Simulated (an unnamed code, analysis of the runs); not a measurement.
# Scatterers in a linear As chain, part 3 of 6

Which defect blocks the current most, and in which spin?

unnamed code; DFT LDA, plane waves, PAW; relaxation of a chain's period (the session's first sound run).

So far, absolute moment (μB): step 4 (relaxation of the scattering region, 14 atoms, defect one …) 4.19.

## Step 5: Transmission, 14 atoms, spin collinear, defect one As replaced by Nb

This step: DFT LDA, plane waves, PAW; transmission of a junction in a chain (unnamed code).

The cell is now read as a scatterer between two semi-infinite leads, named by two sites one period apart. The scattering states in its self-consistent potential are matched to the leads' states at each energy. One point across is taken, as for a wire in vacuum.

Contents of input.yaml:

```yaml
crystal:
  lattice:
    - [7.5, 0.0, 0.0]
    - [0.0, 7.5, 0.0]
    - [0.0, 0.0, 32.7814378487]
  atoms:
    - { symbol: As, position: [0.5, 0.5, 0.0] }
    - { symbol: As, position: [0.5, 0.5, 0.069663635] }
    - { symbol: As, position: [0.5, 0.5, 0.139327271] }
    - { symbol: As, position: [0.5, 0.5, 0.208990906] }
    - { symbol: As, position: [0.5, 0.5, 0.2761611622] }
    - { symbol: As, position: [0.5, 0.5, 0.3590558945], spin: 0.08 }
    - { symbol: As, position: [0.5, 0.5, 0.4253469137] }
    - { symbol: Nb, position: [0.5, 0.5, 0.5], spin: 1.49 }
    - { symbol: As, position: [0.5, 0.5, 0.5746530863] }
    - { symbol: As, position: [0.5, 0.5, 0.6409441055], spin: 0.08 }
    - { symbol: As, position: [0.5, 0.5, 0.7238388378] }
    - { symbol: As, position: [0.5, 0.5, 0.791009094] }
    - { symbol: As, position: [0.5, 0.5, 0.860672729] }
    - { symbol: As, position: [0.5, 0.5, 0.930336365] }
magnetization:
  spin_polarized: true
kpoints:
  mp_grid: { grid: [1, 1, 4] }
scf:
  occupations: { method: fermi_dirac, width: 0.05 }
hamiltonian:
  xc: lda
output:
  transmission:
    e_range: [-2, 2]
    de: 0.035
    kmesh: [1, 1]
    reduced_basis: true
    leads: [[13, 0]]
  dos: { projected: true, e_range: [-4, 3] }
  write_potential: true
  write_density: true
  volumetric_format: npy
  elf: true
```

Run with:

```bash
$ dft run input.yaml --threads 4 --pin off --max-ram 8192MiB --backend cpu --events-out ev --progress --plain --runs-dir out
```

Numbers of over 12 decimals in the logs are rounded to 6 here.

The log of the run:

```text
[...]
Crystal: 14 atoms, lattice volume = 1843.956 Å³
Basis set: ecut = 420 eV, 36125 PW (Γ)
Bands: 126, of which v1, the nominal top of the filled ones, is band 104 counted from 1 (103 counted from 0)
Symmetry: 16 space group operations
[...]
k-points: 3 of 4
[...]
Starting moments: Σ|m| = 1.65 μB on 3 of 14 sites
[...]
SCF iter   1: F=—  HF=-66478.355639 eV  |F-HF|=—  |Δ(HF+E_count)|=         —  Δρ=1.11e-2 (↑1.11e-2 ↓6.82e-3)  dr2=2.86e1  dr2_m=2.26e-1  M=0.395 μB ∫|m|=0.446 μB  β_m=0.30  ethr=3.10e-3  ⟨swp⟩=5.2  Hψ=2513  notcnv=0  defer=9
[...]
SCF iter  22: F=-66477.356837 eV  HF=-66477.356837 eV  |F-HF|=0.00e0  |Δ(HF+E_count)|=  1.46e-11  Δρ=4.47e-9 (↑4.47e-9 ↓4.22e-9)  dr2=6.20e-12  dr2_m=5.99e-14  M=2.772 μB ∫|m|=4.187 μB  ethr=1.00e-12  ⟨swp⟩=1.0  Hψ=1536  notcnv=0
SCF 1 converged in 22 iterations: F = -66477.356837 eV  dr2 = 6.20e-12
[...]
transmission: 82 of 492 steps passed
transmission: 123 of 492 steps passed
[...]
transmission: 492 of 492 steps passed
Symmetry: 8 space group operations
[...]
SCF iter   4: F=—  HF=-66477.356851 eV  |F-HF|=—  |Δ(HF+E_count)|=   5.01e-3  Δρ=2.43e-5 (↑2.43e-5 ↓1.73e-5)  dr2=3.06e-4  dr2_m=1.56e-6  M=2.772 μB ∫|m|=4.182 μB  ethr=4.81e-7  ⟨swp⟩=1.0  Hψ=1579  notcnv=0
an SCF along what the orbitals of the run's state read of its open shells (or to have them read: on a GPU, or by another smearing), with 8 of the crystal's symmetry operations given up, reached no lower state that the run goes on to. This is no proof of a minimum
WARN: The output density's exchange-correlation potential varies sharply where the density is thin. Do not read a vacuum level from v_tot or v_xc, or from such a field of the output density. On a cell that repeats whose density bears no net charge and no dipole along the vacuum's axis use v_es (v_loc + v_h of the components); under efield.dipole_correction with no amplitude use v_es + v_field, which holds any externa [...]
SCF converged after 22 iterations
an eigenvalue changed by more than its tolerance at an iteration that met the thresholds in force, so the SCF went on 6 times, its first undamped step at iteration 16: the last check found none over its tolerance
Magnetization: 2.7720 μB (105.3860 up, 102.6140 down)
Absolute magnetization: 4.1798 μB (∫|ρ↑−ρ↓|, with the PAW one-centre terms)
[...]
Per-site moments (μB) at R_I (Å): [(0.022304, 0.942016), (-0.038194, 0.942016), (0.0010038, 0.942016), (-0.00345462, 0.908299), (-0.034118, 0.908299), (0.066197, 0.896410), (-0.038711, 0.896410), (1.444214, 1.009485), (-0.038711, 0.896410), (0.066197, 0.896410), (-0.034118, 0.908299), (-0.00345462, 0.908299), (0.0010038, 0.942016), (-0.038194, 0.942016)]
Free energy (F): -66477.356837 eV
[...]
Internal energy: -66477.240758 eV  (E = F + TS)
E sigma→0 (E₀):  -66477.298798 eV
Entropy (-TS):   -0.116080 eV (-8.291 meV/atom)
Fermi energy:    -2.665165 eV
[...]
--- Band table (eV; the first three rows and the last of 6) ---
  k-point 0 ↑: bands = [... 100 lower, -3.2549, -3.1925, -3.1925, -2.9931, -2.7629, -2.6413, -2.3233, -2.3233, ... 18 higher]
  k-point 1 ↑: bands = [... 100 lower, -3.3814, -3.0393, -3.0393, -2.9818, -2.7629, -2.6413, -2.4769, -2.4769, ... 18 higher]
  k-point 2 ↑: bands = [... 100 lower, -3.4487, -2.9762, -2.9252, -2.9252, -2.7629, -2.6413, -2.6015, -2.6015, ... 18 higher]
  k-point 2 ↓: bands = [... 100 lower, -3.3389, -2.6286, -2.6286, -2.5595, -2.5595, -1.7480, -1.7014, -1.7014, ... 18 higher]
--- Transmission ---
  basis      : 497 plane waves across, 41 finite elements along
  points     : 1, standing for a mesh of 1 x 1
[...]
crystal 0  : As1, at the sites [13, 0], period 2.2837 Å, over 15.99 Å; its Hamiltonian steps by up to 156.7 meV: too much for a lead, lay more layers or, if its atoms are ordered, name the step of that order
[...]
filled         : 23.1 meV over the level at which it is neutral
    channels       : 3.000000e0 up, 3.000000e0 down
[...]
junction   : crystal 0 to crystal 0, 0.44 to 30.94 Å
    transmission   : 7.606650e-1 up, 1.548458e0 down
    error estimate : 1.321814e-4 up, 1.993087e-4 down from the reduction of the transverse basis, at the most 2.054867e-3 at 1.080000 eV
    conductance    : 1.6051e14 S/m² at 300 K (1.6074e14 on every other energy)
    error estimate : 0.1 % from the energy spacing and 0.0 % from band edges of the leads and from resonances (wavevectors taken as independent; lower de), 0.0 % from the reduction of the transverse basis, 68.5 % from the steps of its leads' Hamiltonians or their offsets (lay more layers), 5.0 % from the distance to neutral
    resistance     : 3.3800e-3 Ω µm² beyond half of each lead's own
```

It took 1.8 min on 4 threads of AMD EPYC 9B45 (Zen 5), shared host; peak memory 5.2 GiB.

This step gave:

| Item | Value |
| --- | --- |
| energy at zero smearing | -66477.2988 eV |
| total moment | 2.772 μB |
| absolute moment | 4.180 μB |
| transmission at the energy nearest the Fermi level, spin up | 0.7607 |
| transmission at the energy nearest the Fermi level, spin down | 1.548 |
| channels at the energy nearest the Fermi level, spin up | 3 |
| channels at the energy nearest the Fermi level, spin down | 3 |
| step of the lead's Hamiltonian | 156.7 meV |
| conductance of the junction | 1.165 G₀ |

Transmission against energy, zero at the Fermi level:

```tsv
energy (eV)	spin up	spin down
-2.000	1.24	2.29
-1.895	2.38	1.97
-1.825	1.70	2.42
-1.790	1.18	2.23
-1.615	0.463	0.495
-1.405	0.316	0.280
-1.195	0.266	0.208
-0.985	0.286	0.169
-0.810	0.451	0.155
-0.600	1.56	0.173
-0.495	2.13	0.211
-0.390	1.67	0.288
-0.320	2.02	0.376
-0.215	0.911	0.601
-0.005	0.761	1.55
0.205	0.885	2.03
0.415	1.35	1.65
0.590	1.96	1.65
0.660	2.07	1.76
0.800	1.74	2.04
1.010	0.996	1.61
1.080	0.848	2.15
1.185	0.700	0.828
1.395	0.568	0.499
1.605	0.560	0.394
1.815	0.645	0.372
```

Table of open channels of the lead by energy, zero at the Fermi level:

```tsv
energy (eV)	spin up	spin down
-2.000	3	3
-1.895	3	3
-1.790	3	3
-1.685	3	3
-1.615	3	3
-1.510	3	3
-1.405	3	3
-1.300	3	3
-1.195	3	3
-1.090	3	3
-0.985	3	3
-0.915	3	3
-0.810	3	3
-0.705	3	3
-0.600	3	3
-0.495	3	3
-0.390	3	3
-0.285	3	3
-0.215	3	3
-0.110	3	3
-0.005	3	3
0.100	3	3
0.205	3	3
0.310	3	3
0.415	3	3
0.485	3	3
0.590	3	3
0.695	3	3
0.800	3	3
0.905	3	3
1.010	3	3
1.115	3	3
1.185	3	3
1.290	3	3
1.395	3	3
1.500	3	3
1.605	3	3
1.710	3	3
1.815	3	3
1.885	3	3
```

Projected DOS an atom over height of the atomic layer and energy from the Fermi level. Layers: As As As As As As As Nb As As As As As As (hydrogen named only where alone); broadened by a Gaussian of 0.15 eV, since few k-points sample the long cell.

Ten even steps from '_' (0.06 states/eV) to '@' (6.10 states/eV), each cell a mean:
```
..______..____==____..______
..____....____==____....____
__....__..............__....
__....____....__....____....
__..____....__..__....____..
__..____....__**__....____..
__________..__@@__..________
..__..____..__**__..____..__
::__::__::..__::__..::__::__
..__..__..__________..__..__
__..____..__________..____..
__::____..__________..____::
....__..__..::__::..__..__..
::....::..--==..==--..::....
::::----::--==::==--::----::
::------..............------
____________________________
____________________________
____________________________
____________________________
____________________________
____________________________
```
Columns: height of the atomic layer (Å) from 0 to 30.5 (not evenly spaced); rows upwards: energy from the Fermi level (eV) from -3.98 to 1.47.

Site moment by atom:

```tsv
atom	site moment (μB)
As1	0.02
As2	-0.04
As3	0.00
As4	0.00
As5	-0.03
As6	0.07
As7	-0.04
Nb8	1.44
As9	-0.04
As10	0.07
As11	-0.03
As12	0.00
As13	0.00
As14	-0.04
```

Spin density in the ca plane at fractional y = 0.500, with atoms of As and Nb within 0.2 Å of it.

Ten even steps from '0' (-0.02 e/Å³) to '9' (0.47 e/Å³), each cell a mean:
```
00000000000000000000000000000000000000000000
00000000000000000000000000000000000000000000
00000000000000000000000000000000000000000000
00000000000000000000000000000000000000000000
00000000000000000000000000000000000000000000
00000000000000000000000011110000000000000000
00000000000000000000000123421000000000000000
00000000000000000000000147842000000000000000
00000000000000000000000258963100000000000000
00000000000000000000001389994100000000000000
00000000000000000000001378883100000000000000
00000000000000000000000149952100000000000000
00000000000000000000000135531000000000000000
00000000000000000000000112211000000000000000
00000000000000000000000001110000000000000000
00000000000000000000000000000000000000000000
00000000000000000000000000000000000000000000
00000000000000000000000000000000000000000000
00000000000000000000000000000000000000000000
00000000000000000000000000000000000000000000
```
Columns run along c (16.0 Å, from fractional 0.22 to 0.71 of the cell), rows up along a (7.5 Å). Atoms in or near the plane, at fractional coordinates: As at (0.28, 0.50), As at (0.36, 0.50), As at (0.43, 0.50), Nb at (0.50, 0.50), As at (0.57, 0.50), As at (0.64, 0.50).

Valence density in the ca plane at fractional y = 0.500, with atoms of As and Nb within 0.2 Å of it. It is the smooth field of the valence electrons, not physical close to the nuclei.

Values in e/Å³, 11 rows by 16 columns, each cell a mean:
```
 0  0  0  0  0  0  0  0  0  0  0  0  0  0  0  0
 0  0  0  0  0  0  0  0  0  0  0  0  0  0  0  0
 0  0  0  0  0  0  0  0  0  0  0  0  0  0  0  0
 0  0  0  0  0  0  0  0  0  0  0  0  0  0  0  0
 2  2  3  0  3  2  2  3  1  3  1  3  2  2  3  0
 8  5 12  0 12  6  7 10  1  5  1 10  7  6 12  0
 1  1  1  0  1  1  1  1  0  2  0  1  1  1  1  0
 0  0  0  0  0  0  0  0  0  0  0  0  0  0  0  0
 0  0  0  0  0  0  0  0  0  0  0  0  0  0  0  0
 0  0  0  0  0  0  0  0  0  0  0  0  0  0  0  0
 0  0  0  0  0  0  0  0  0  0  0  0  0  0  0  0
```
Columns run along c (16.0 Å, from fractional 0.22 to 0.71 of the cell), rows up along a (7.5 Å). Atoms in or near the plane, at fractional coordinates: As at (0.28, 0.50), As at (0.36, 0.50), As at (0.43, 0.50), Nb at (0.50, 0.50), As at (0.57, 0.50), As at (0.64, 0.50).

Electrostatic potential energy in the ca plane at fractional y = 0.500, with atoms of As and Nb within 0.2 Å of it. With pseudopotentials it is smooth inside the atoms' cores, unlike the true potential.

Ten even steps from '0' (-22 eV) to '9' (3 eV), each cell a mean:
```
99999999999999999999999999999999999999999999
99999999999999999999999999999999999999999999
99999999999999999999999999999999999999999999
99999999999999999999999999999999999999999999
99999999999999999999999999999999999999999999
99999999999999999999999988889999999999999999
78888778899877789877788875567888778888778999
24764124788521267521367620025763124763124788
51431651476146314146326300002532651421651576
93114993265199802199814100000416993116993364
92213992375179603179615200001424992213982475
12551112687311136312146410004651112551112687
57886556898754578754678753347886457886457898
89999889999988899988899887778998889998889999
99999999999999999999999998899999999999999999
99999999999999999999999999999999999999999999
99999999999999999999999999999999999999999999
99999999999999999999999999999999999999999999
99999999999999999999999999999999999999999999
99999999999999999999999999999999999999999999
```
Columns run along c (16.0 Å, from fractional 0.22 to 0.71 of the cell; values clipped at the 3rd and 97th percentile), rows up along a (7.5 Å). Atoms in or near the plane, at fractional coordinates: As at (0.28, 0.50), As at (0.36, 0.50), As at (0.43, 0.50), Nb at (0.50, 0.50), As at (0.57, 0.50), As at (0.64, 0.50).

By hand: the program gives 1.6051 × 10^14 S/m² over the cell's cross-section of 56.25 Å² = 5.625 × 10^-19 m², so one cell conducts 9.029 × 10^-5 S. Divided by G0 = 2e²/h = 7.748 × 10^-5 S this is 1.17 G0, a resistance of 11.1 kΩ.

The conductance is 1.17 G₀, with 3 spin-up and 3 spin-down channels open in the lead. The lead's Hamiltonian steps by 156.7 meV, which the program calls too much for a lead. The largest term of the program's error estimate is 68 %.

## Step 6: Conductance and thermopower from T(E), 14 atoms

This step: Landauer integrals over the computed T(E), interpolated linearly between its energies (analysis of the runs above).

Conductance and thermopower are moments of T(E) over the thermal window; sliding the window along E stands for a gate that leaves T(E) rigid.

Numbers from this step:

```yaml
conductance_at_300_k_interpolated_from_t_e: 1.165 G₀
thermopower_at_300_k: -15.27 μV/K
lorenz_number_over_l0: 0.9815
spin_polarisation_of_the_transmission: -34.83 %
```

T(E) held rigid; rough near sharp steps of T(E). Table of conductance at 300 K by shift of the leads' level:

```tsv
shift of the leads' level (eV)	conductance at 300 K (G₀)
-1.65	0.609
-1.55	0.403
-1.45	0.323
-1.40	0.298
-1.30	0.263
-1.20	0.239
-1.10	0.227
-1.05	0.226
-0.95	0.237
-0.85	0.280
-0.75	0.399
-0.65	0.670
-0.60	0.862
-0.50	1.11
-0.40	1.03
-0.30	0.916
-0.20	0.789
-0.15	0.840
-0.05	1.04
0.05	1.28
0.15	1.43
0.20	1.45
0.30	1.45
0.40	1.49
0.50	1.63
0.60	1.82
0.65	1.89
0.75	1.92
0.85	1.78
0.95	1.51
1.05	1.28
1.10	1.12
1.20	0.755
1.30	0.613
1.40	0.535
1.45	0.511
1.55	0.484
1.65	0.479
```

T(E) held rigid; rough near sharp steps of T(E). Table of thermopower at 300 K by shift of the leads' level:

shift of the leads' level (eV), thermopower at 300 K (μV/K) and a bar from the least value:
```
     -1.6       31.6 ##############################
     -1.4       11.0 ####################
     -1.2        5.4 #################
     -1.0       -3.5 #############
     -0.8      -26.6 ##
     -0.6      -30.8 
     -0.4        6.5 ##################
     -0.2       -4.1 #############
      0.0      -15.3 #######
      0.2       -1.1 ##############
      0.4       -4.5 #############
      0.6       -6.5 ############
      0.8        5.3 #################
      1.0       12.6 #####################
      1.2       20.5 #########################
      1.4        7.9 ###################
      1.6        0.7 ###############
```

The two levels move by half the bias each and T(E) is held rigid. The current from the zero-bias T(E) by bias:

```tsv
bias (V)	current from the zero-bias T(E) (μA)
0.000	0
0.100	9.02
0.200	18.0
0.300	26.8
0.400	35.6
0.500	44.2
0.600	53.1
0.700	62.5
0.800	72.2
0.900	82.2
1.000	92.6
1.100	103
1.200	114
1.300	124
1.400	134
1.500	143
1.600	152
1.700	160
1.800	168
1.900	175
2.000	181
```

By hand, Mott's formula: S = −(π²k²T/3e) d ln T/dE, and π²k²T/3e = 7.33 μV/K × eV at 300 K. The computed T is 1.94 at -0.075 eV and 2.66 at +0.065 eV (both spins added), so d ln T/dE ≈ 2.25 per eV and S ≈ -16.5 μV/K, against -15.3 from the integrals.

The thermopower is -15.3 μV/K. The Lorenz ratio is 0.98, where the Wiedemann-Franz law gives 1. Moving the level by up to 0.1 eV either way gives -17 to -7.8 μV/K.

(Continued in part 4 of 6.)

[Logs are printed without paths, hosts, clocks, repeated set-up lines and the standing remarks that a program may print on its own settings, such as how far it seeks lower states.]

[Hosts, paths, dates, database ids (printed as entryN), source tags and the programs' standing remarks are cut or masked in the printed files.]
